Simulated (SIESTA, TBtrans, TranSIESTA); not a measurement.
# Transport through 11 atomic layers of Ge(001), Ge-terminated, between Pt(100) leads (relaxed at zero bias, lead layers held), part 5 of 5

Aim: how much does the transmission of 11 atomic layers of Ge(001), Ge-terminated, between Pt(100) leads (relaxed at zero bias, lead layers held) hang on the level of theory, and what does each level cost? The current runs along the third cell vector; the first and last atoms are layers of the leads.

SIESTA 5.4.2, TranSIESTA 5.4.2 and TBtrans 5.4.2; PBE, numerical atomic orbitals (DZP), PseudoDojo norm-conserving files converted to PSML; other levels are named step by step (the session's first sound run).

So far, conductance (G₀): step 5 (T(E) at 0 V) 0.152; step 7 (T(E) at 0 V, case periodic cell) 0.153; step 9 (T(E) at 0 V, case basis SZP, periodic cell) 0.143; step 11 (T(E) at 0 V, case functional LDA, periodic cell) 0.172; step 13 (transmission at zero bias) 0.164.

## 14. The ladder of levels

This step: transmission of one junction over levels of basis, functional and code, with cost (SIESTA post-processed).

The levels are set side by side. They share one geometry, unless a row names other leads, so they differ by the settings that each row names.

Times from shared hosts. Ladder, by row:

```
                                 level  program  T at E_F, sum over listed spins  conductance (G0)  r.m.s. of T(E) from the first row  core-minutes, all zero-bias steps
                              PBE, DZP  TBtrans                           0.1484            0.1524                                  0                              202.7
                         periodic cell  TBtrans                           0.1499            0.1531                           0.001867                                101
              basis SZP, periodic cell  TBtrans                           0.1369            0.1426                           0.008438                              39.07
         functional LDA, periodic cell  TBtrans                           0.1728            0.1719                            0.01792                              99.93
periodic cell, transverse k mesh 28×28  TBtrans                           0.1635            0.1635                            0.01402                              154.7
```

1e-10 stands for smaller values and for energies where a level's lead has no channel. Transmission against energy, zero at the Fermi level:

```
energy (eV)  PBE, DZP  periodic cell  basis SZP, periodic cell  functional LDA, periodic cell  periodic cell, transverse k mesh …
     -0.600     0.192          0.194                     0.185                          0.204                               0.195
     -0.520     0.214          0.216                     0.200                          0.216                               0.205
     -0.480     0.203          0.198                     0.203                          0.213                               0.204
     -0.440     0.179          0.181                     0.174                          0.209                               0.199
     -0.360     0.168          0.170                     0.163                          0.184                               0.186
     -0.320     0.205          0.204                     0.195                          0.221                               0.190
     -0.280     0.204          0.204                     0.198                          0.222                               0.184
     -0.240     0.201          0.200                     0.192                          0.215                               0.186
     -0.200     0.190          0.190                     0.178                          0.209                               0.183
     -0.120     0.191          0.191                     0.185                          0.203                               0.176
     -0.040     0.172          0.171                     0.164                          0.186                               0.177
      0.000     0.148          0.150                     0.137                          0.173                               0.163
      0.040     0.129          0.130                     0.120                          0.149                               0.154
      0.080     0.145          0.147                     0.134                          0.166                               0.144
      0.120     0.132          0.133                     0.127                          0.149                               0.130
      0.200     0.141          0.141                     0.134                          0.154                               0.128
      0.240     0.119          0.122                     0.115                          0.140                               0.122
      0.280     0.106          0.106                    0.0982                          0.122                               0.123
      0.360    0.0819         0.0879                    0.0785                         0.0974                               0.108
      0.400    0.0998         0.0995                    0.0884                          0.110                               0.110
      0.440    0.0857         0.0852                    0.0781                          0.105                              0.0801
      0.480    0.0964         0.0963                    0.0846                          0.125                              0.0910
      0.520     0.110          0.108                     0.102                          0.124                               0.106
      0.600     0.136          0.135                     0.121                          0.165                               0.118
```

## 15. What came out

| Item | Value |
| --- | --- |
| conductance, PBE, DZP | 0.152 G₀ |
| conductance, periodic cell | 0.153 G₀ |
| conductance, basis SZP, periodic cell | 0.143 G₀ |
| conductance, functional LDA, periodic cell | 0.172 G₀ |
| conductance, periodic cell, transverse k mesh 28×28 | 0.164 G₀ |
| largest force component left on a free atom in the relaxation shown, at its settings | 0.0716 eV/Å |

What this shows: The conductance is 0.152 G0 by PBE, DZP and spans 0.143 (basis SZP, periodic cell) to 0.172 G0 (functional LDA, periodic cell) over the 5 levels of the ladder counted here; side tests aren't counted. So the choice matters moderately. In the case PBE, DZP the junction passes 3.7 % of what the lead's channels allow. Among rungs that give a conductance the cost spans 39 to 203 core-minutes on shared hosts, where costs within about 30 % count as alike and the number of cycles enters too; among the ladder's rungs the cheapest within 10 % of the conductance by PBE, DZP is basis SZP, periodic cell, a match at the Fermi level that need not hold over the whole curve. In the case basis SZP, periodic cell T(E) doesn't run one way near the Fermi level; it lies from 0.12 to 0.18 within 0.08 eV. T(E) is not on one transverse mesh throughout (14×14 and 28×28), so differences between cases hold the meshes' errors too. TranSIESTA warns that the electrodes have fewer than the 20 k-points along the current that it recommends. The first level has open boundaries; rungs on a periodic cell are best compared with each other, since against an open run the change of boundary enters too. The barrier is strained to the lead's lattice, with one termination and registry; semilocal functionals give it too small a gap. Spin-orbit coupling is left out. Of the session's 17 records, 4 are not shown: repeated electrode runs and relaxations, cycles of the same form as earlier ones, some side tests of settings, or summaries that rest on unsound runs.

Wall times in the study that this comes from, which may hold more runs than are used here, all on 4 MPI ranks of Arm Neoverse V1, shared host:

| program | run | level | formula | atoms | k-mesh | basis | transverse mesh | runs | wall time |
| --- | --- | --- | --- | --- | --- | --- | --- | --- | --- |
| SIESTA | relaxation | PBE | Ge11Pt26 | 37 | 5×5×1 | DZP | – | 1 | 16 min |
| SIESTA | SCF | PBE | Pt | 8 | 8×8×2 | DZP | 14×14 | 1 | 25 s |
| TranSIESTA | SCF | PBE | Ge11Pt26 | 37 | 8×8×2 | DZP | 14×14 | 1 | 45 min |
| TBtrans | transmission | PBE | Ge11Pt26 | 37 | 8×8×2 | DZP | 14×14 | 2 | 5.5 to 5.6 min each |
| SIESTA | SCF | PBE | Ge11Pt26 | 37 | 8×8×2 | DZP | 14×14 | 1 | 19 min |
| SIESTA | SCF | PBE | Ge11Pt26 | 37 | 8×8×2 | SZP | 14×14 | 1 | 7.7 min |
| TBtrans | transmission | PBE | Ge11Pt26 | 37 | 8×8×2 | SZP | 14×14 | 1 | 1.9 min |
| SIESTA | SCF | LDA | Ge11Pt26 | 37 | 8×8×2 | DZP | 14×14 | 1 | 19 min |
| TBtrans | transmission | LDA | Ge11Pt26 | 37 | 8×8×2 | DZP | 14×14 | 1 | 5.6 min |
| SIESTA | SCF | PBE | Ge11Pt26 | 37 | 8×8×2 | DZP | 28×28 | 1 | 18 min |
| TBtrans | transmission | PBE | Ge11Pt26 | 37 | 8×8×2 | DZP | 28×28 | 1 | 20 min |

Each time is that of one step. Some steps read the files of earlier runs, which need not all be listed here.

[Logs are printed without paths, hosts, clocks, repeated set-up lines and the standing remarks that a program may print on its own settings, such as how far it seeks lower states.]

[Hosts, paths, dates, database ids (printed as entryN), source tags and the programs' standing remarks are cut or masked in the printed files.]

[The hand estimate by Mott's formula is printed only where it lies within 25 % of the full integral.]
